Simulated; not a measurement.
# Stack of Ta2CS2 MXene under honeycomb GaN, shifted by a third of the diagonal in a perpendicular field, part 3 of 3

Wanted: the out-of-plane response of the stack of Ta2CS2 MXene under honeycomb GaN, shifted by a third of the diagonal. A positive field points along +c.

Plane-wave DFT, PBE-D4, built-in PAW.

So far. Step 8 (Atoms held, field -0.25 V/Å): The dipole is -0.132 e·Å, -0.133 e·Å from its value without field.

### 9. Response, atoms held

This step: plane-wave DFT, PBE-D4, built-in PAW; response to a field along the normal, atoms held.

The dipoles give the slope, and the difference of two potentials shows where the field is screened.

Numbers from this step:

| Quantity | Value |
| --- | --- |
| equivalent conductor thickness p/(ε₀AE) | 10.60 Å |
| distance between the outer atoms | 8.629 Å |

Dipole of the cell against applied field:

```tsv
applied field (V/Å)	dipole of the cell (e·Å)
-0.250	-0.132
-0.030	-0.0148
0.000	0.00123
0.030	0.0173
0.150	0.0814
0.250	0.135
```

Local field over the applied field, running mean. From the potentials at -0.03 and 0.03 V/Å; running mean over 2.5 Å. Table of local field over applied field by z:

z (Å), local field over applied field and a bar:
```
      4.5      0.999 ##############################
      5.0      0.997 ##############################
      5.5      0.992 ##############################
      6.0      0.975 #############################
      6.5      0.930 ############################
      7.0      0.832 #########################
      7.5      0.679 ####################
      8.0      0.502 ###############
      8.5      0.321 #########
      9.0      0.172 #####
      9.5      0.082 ##
     10.0      0.043 #
     10.5      0.030 
     11.0      0.031 #
     11.5      0.029 
     12.0      0.021 
     12.5      0.017 
     13.0      0.014 
     13.5      0.015 
     14.0      0.019 
     14.5      0.030 
     15.0      0.048 #
     15.5      0.060 #
     16.0      0.063 #
     16.5      0.069 ##
     17.0      0.065 ##
     17.5      0.104 ###
     18.0      0.215 ######
     18.5      0.374 ###########
     19.0      0.548 ################
     19.5      0.732 ######################
     20.0      0.871 ##########################
     20.5      0.947 ############################
     21.0      0.980 #############################
     21.5      0.993 ##############################
     22.0      0.998 ##############################
```

Electrons, planar mean, per unit field. The induced electron density by z:

```tsv
z (Å)	induced electron density (e/Å³ per V/Å)
4.5	3.1e-6
5.0	1.0e-5
5.5	3.5e-5
6.0	1.1e-4
6.5	3.3e-4
7.0	9.2e-4
7.5	0.00223
8.0	0.00366
8.5	0.00231
9.0	0.00106
9.5	4.6e-4
10.0	-7.2e-4
10.5	2.4e-4
11.0	1.6e-4
11.5	8.7e-5
12.0	3.6e-5
12.5	-4.9e-5
13.0	2.7e-5
13.5	1.6e-4
14.0	-1.6e-4
14.5	-9.7e-5
15.0	-2.8e-4
15.5	-5.5e-4
16.0	7.8e-5
16.5	5.9e-4
17.0	-8.5e-5
17.5	4.7e-5
18.0	-9.4e-4
18.5	-0.00397
19.0	-0.00316
19.5	-0.00160
20.0	-6.8e-4
20.5	-2.6e-4
21.0	-9.2e-5
21.5	-3.1e-5
22.0	-9.6e-6
```

By hand: between -0.03 and 0.03 V/Å the dipole changes by 0.03203 e·Å, a slope of 0.5338 e·Å²/V. A perfect conductor of thickness t has p = ε₀AEt, so t = 180.95 × 0.5338 / 9.111 = 10.60 Å (e/ε₀ = 180.95 V·Å, A in Å²).

The induced dipole is that of a conductor 10.60 Å thick.

### 10. The same run with other settings

This step: plane-wave DFT, PBE-D4, built-in PAW.

An input spoilt on purpose, to show how the run answers: it repeats the earlier run at 0.03 V/Å with crystal.atoms[0].spin to 2.0, and scf.max_iter set to 100.

The input, input.yaml:

```yaml
crystal:
  lattice:
    - [3.2434399647, 0.0, 0.0]
    - [-1.6217199823, 2.8089014051, 0.0]
    - [0.0, 0.0, 26.629223726]
  atoms:
    - { symbol: S, position: [0.3333333333, 0.6666666667, 0.3379745535], spin: 2.0 }
    - { symbol: Ta, position: [0.6666666667, 0.3333333333, 0.3993296466] }
    - { symbol: C, position: [0.0, 0.0, 0.4439594984] }
    - { symbol: Ta, position: [0.3333333333, 0.6666666667, 0.48867872] }
    - { symbol: S, position: [0.6666666667, 0.3333333333, 0.549861519] }
    - { symbol: "N", position: [0.0, 0.0, 0.6620254465] }
    - { symbol: Ga, position: [0.6666666667, 0.3333333333, 0.6600002084] }
kpoints:
  mp_grid: { grid: [18, 18, 1] }
  band_path:
    path: [[0, 0, 0], [0.5, 0, 0], [0.33333333, 0.33333333, 0], [0, 0, 0]]
    npoints: 16
hamiltonian:
  xc: pbe
  dispersion: d4
scf:
  occupations: { method: fermi_dirac, width: 0.05 }
  convergence: { dr2_threshold: 1.0e-10 }
  max_iter: 100
efield:
  axis: 3
  dipole_correction: true
  ramp_position: 0.97
  ramp_width: 0.06
  amplitude: 0.03
output:
  write_potential: true
  write_density: true
  volumetric_format: npy
```

Launch:

```bash
dft run input.yaml --threads 2 --pin off --max-ram 3072MiB --backend cpu --events-out ev --progress --plain --runs-dir out
```

Numbers of over 12 decimals in the logs are rounded to 6 here.

Log:

```text
Error: inconsistent input (magnetization.spin_polarized): false but per-atom `spin:`, `per_species`, `initial_magnetization`, `magnetic_field`, or `spin_locking` is set
```

Wall time 0.04 s (2 threads of AMD EPYC 7B13 (Zen 3), shared host); peak memory 0.041 GiB.

The program refused the input before any cycle.

The program's message: “Error: inconsistent input (magnetization.spin_polarized): false but per-atom `spin:`, `per_species`, `initial_magnetization`, `magnetic_field`, or `spin_locking` is set”

The fault put into the input: a moment without spin polarisation.

### 11. Varying the input

An input spoilt on purpose, to show how the run answers: it repeats the earlier run at 0.03 V/Å with efield.ramp_position from 0.97 to 0.464, and scf.max_iter set to 60.

Changes to input.yaml since step 10:

```diff
@@ -6,3 +6,3 @@
   atoms:
-    - { symbol: S, position: [0.3333333333, 0.6666666667, 0.3379745535], spin: 2.0 }
+    - { symbol: S, position: [0.3333333333, 0.6666666667, 0.3379745535] }
     - { symbol: Ta, position: [0.6666666667, 0.3333333333, 0.3993296466] }
@@ -24,3 +24,3 @@
   convergence: { dr2_threshold: 1.0e-10 }
-  max_iter: 100
+  max_iter: 60
 efield:
@@ -28,3 +28,3 @@
   dipole_correction: true
-  ramp_position: 0.97
+  ramp_position: 0.464
   ramp_width: 0.06
```

Log:

```text
Engine: dft, x86_64-unknown-linux-gnu
Pseudopotentials: kind: paw
Pseudopotential: S, paw, valence charge 6, recommended cutoff 420 eV (normal), S.paw
Pseudopotential: Ta, paw, valence charge 13, recommended cutoff 420 eV (normal), Ta.paw
Pseudopotential: C, paw, valence charge 4, recommended cutoff 420 eV (normal), C.paw
Pseudopotential: N, paw, valence charge 5, recommended cutoff 420 eV (normal), N.paw
Pseudopotential: Ga, paw, valence charge 13, recommended cutoff 420 eV (normal), Ga.paw
Functional definition: PBE
  parameter kappa = 0.804
  parameter beta = 0.066725
  exchange = pbe_x(kappa = kappa, mu = beta*pi^2/3)
  correlation = pbe_c(beta = beta)
Crystal: 7 atoms, lattice volume = 242.606 Å³
Basis set: ecut = 420 eV, 4841 PW (Γ)
Bands: 37, of which v1, the nominal top of the filled ones, is band 30 counted from 1 (29 counted from 0)
Symmetry: 6 space group operations
Space group: P3m1 (ITA 156), of the structure as read, at distance tolerance 6.2e-5 Å
k-points: 37 of 324 (time reversal used)
Non-local potential: S, projectors of the file, l = 0: 2, l = 1: 2, l = 2: 2
Non-local potential: Ta, projectors of the file, l = 0: 3, l = 1: 2, l = 2: 2, l = 3: 1
Non-local potential: C, projectors of the file, l = 0: 2, l = 1: 2, l = 2: 1
Non-local potential: N, projectors of the file, l = 0: 2, l = 1: 2, l = 2: 1
Non-local potential: Ga, projectors of the file, l = 0: 2, l = 1: 2, l = 2: 3, l = 3: 1
PAW form: soft (Blöchl's): semilocal exchange-correlation on the pseudo side does not see the compensation charge
PAW one-centre angular grid: S, 110 points (default); XC on 64 Gauss nodes
PAW one-centre angular grid: Ta, 590 points (default); XC on 64 Gauss nodes
PAW one-centre angular grid: C, 110 points (default); XC on 64 Gauss nodes
PAW one-centre angular grid: N, 110 points (default); XC on 64 Gauss nodes
PAW one-centre angular grid: Ga, 590 points (default); XC on 64 Gauss nodes
Initial density: superposition of atomic densities (neutral atoms: chi_scale 0, normalization atom, screened)
Initial wavefunctions: pseudopotential atomic-orbital guess
Functional: x = pbe(κ = 0.804, μ = 0.219515), c = pbe(β = 0.066725)
Error: efield: ion 3 (Ta) at fractional coordinate 0.4887 along the field axis lies inside the sawtooth ramp with 2 of the planes that the density is read on at each end, [0.4529, 0.5351] — the ramp must sit in vacuum (an ion there feels the fictitious reversed slope); set or move the ramp (efield.ramp_position / ramp_width) or move the geometry
```

It took 0.53 s on 2 threads; peak memory 0.43 GiB.

The program refused the input before any cycle.

The program's message: “Error: efield: ion 3 (Ta) at fractional coordinate 0.4887 along the field axis lies inside the sawtooth ramp with 2 of the planes that the density is read on at each end, [0.4529, 0.5351] — the ramp m …”

The fault put into the input: the ramp among the atoms.

### 12. Summary of results

| Quantity | Value |
| --- | --- |
| gap without field | none |
| work function, upper face | 5.34 eV |
| step between the vacuum levels | -0.0243 eV |
| equivalent conductor thickness, atoms held | 10.6 Å |

What this shows: The induced dipole equals that of a perfect conductor 10.60 Å thick, while the outer atoms lie 8.63 Å apart. The two faces differ: the vacuum level above lies 0.02 eV lower than the one below. There is no gap over 0.03 eV, with or without the field. The main runs have no spin polarisation; a magnetic state could lie lower and would change these results. Spin-orbit coupling is left out, which matters for the bands of elements this heavy. The MXene's terminations sit over the metal atoms of its far layer; the site over carbon or nitrogen, which some compounds prefer, was not run.

[Logs are printed without paths, hosts, clocks, repeated set-up lines and the standing remarks that a program may print on its own settings, such as how far it seeks lower states.]

[Hosts, paths, dates, database ids (printed as entryN), source tags and the programs' standing remarks are cut or masked in the printed files.]

[Maps of the electrostatic potential energy from the program leave out the sawtooth potential of an applied field or a dipole correction, so their vacuum need not be flat; planar profiles and work functions include it.]
